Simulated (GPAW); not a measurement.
Entries from a set of simulations; values are calculated unless marked as measured.

```xyz
16
Lattice="0.000 5.754 5.754 5.754 0.000 5.754 5.754 5.754 0.000" Properties=species:S:1:pos:R:3 pbc="T T T" subject="zinc-blende (GaAs)₁₋ₓ(InAs)ₓ at x = 0.25: the As K absorption edge" method="X-ray absorption from dipole matrix elements to empty bands, plane-wave PAW LDA (and 2 further levels or steps)" program="GPAW 26.7.0" settings_of_one_run="absorber element As, edge K, core hole XCH, cutoff 400 eV, 3×3×3 k-mesh, smearing width 0.1 eV, charge keyword -1 e, hole distance 8.138 Å, k mesh spectrum 4×4×4, empty bands 195, core width tabulated 2.14 eV" cost="6 runs, 13 min in all on 4 MPI ranks of Intel Xeon Platinum 8488C (Sapphire Rapids), shared host (the runs of this entry)" absorber_and_edge="As K, atom 6 of the ground-state input (counted from 1)" surroundings="3 Ga at 2.46 Å and 1 In at 2.58 Å (distorted tetrahedral)" highest_intensity_below_24_ev="3.4 eV above the zero, height 1.50"
Ga    5.754    5.752   11.504
As    1.442    1.435    1.435
Ga    2.889    8.628    5.759
As    4.328    4.311    1.444
Ga    2.887    5.761    8.631
As    4.376    1.394    4.262
Ga    5.774    8.632    8.636
As    7.262    4.265    4.266
Ga    5.758    8.625    2.878
As    1.387    4.363    4.261
Ga    8.626    5.747    8.622
As    4.257    7.239    4.254
In    8.628    8.624    5.749
As    4.315    4.309    7.302
In    5.743    5.743    5.734
As    7.184    7.179    7.290
```

[Logs are printed without paths, hosts, clocks, repeated set-up lines and the standing remarks that a program may print on its own settings, such as how far it seeks lower states.]

[Hosts, paths, dates, database ids (printed as entryN), source tags and the programs' standing remarks are cut or masked in the printed files.]

[Lists of maxima count a maximum above −3 eV only where it reaches 4 % of the highest in the window and stands out from its surroundings by 2 % of it (1.5 % where it reaches 55 %); shoulders and weaker maxima are passed over, and of the rest the first, up to two pre-edge ones and the few strongest are named.]
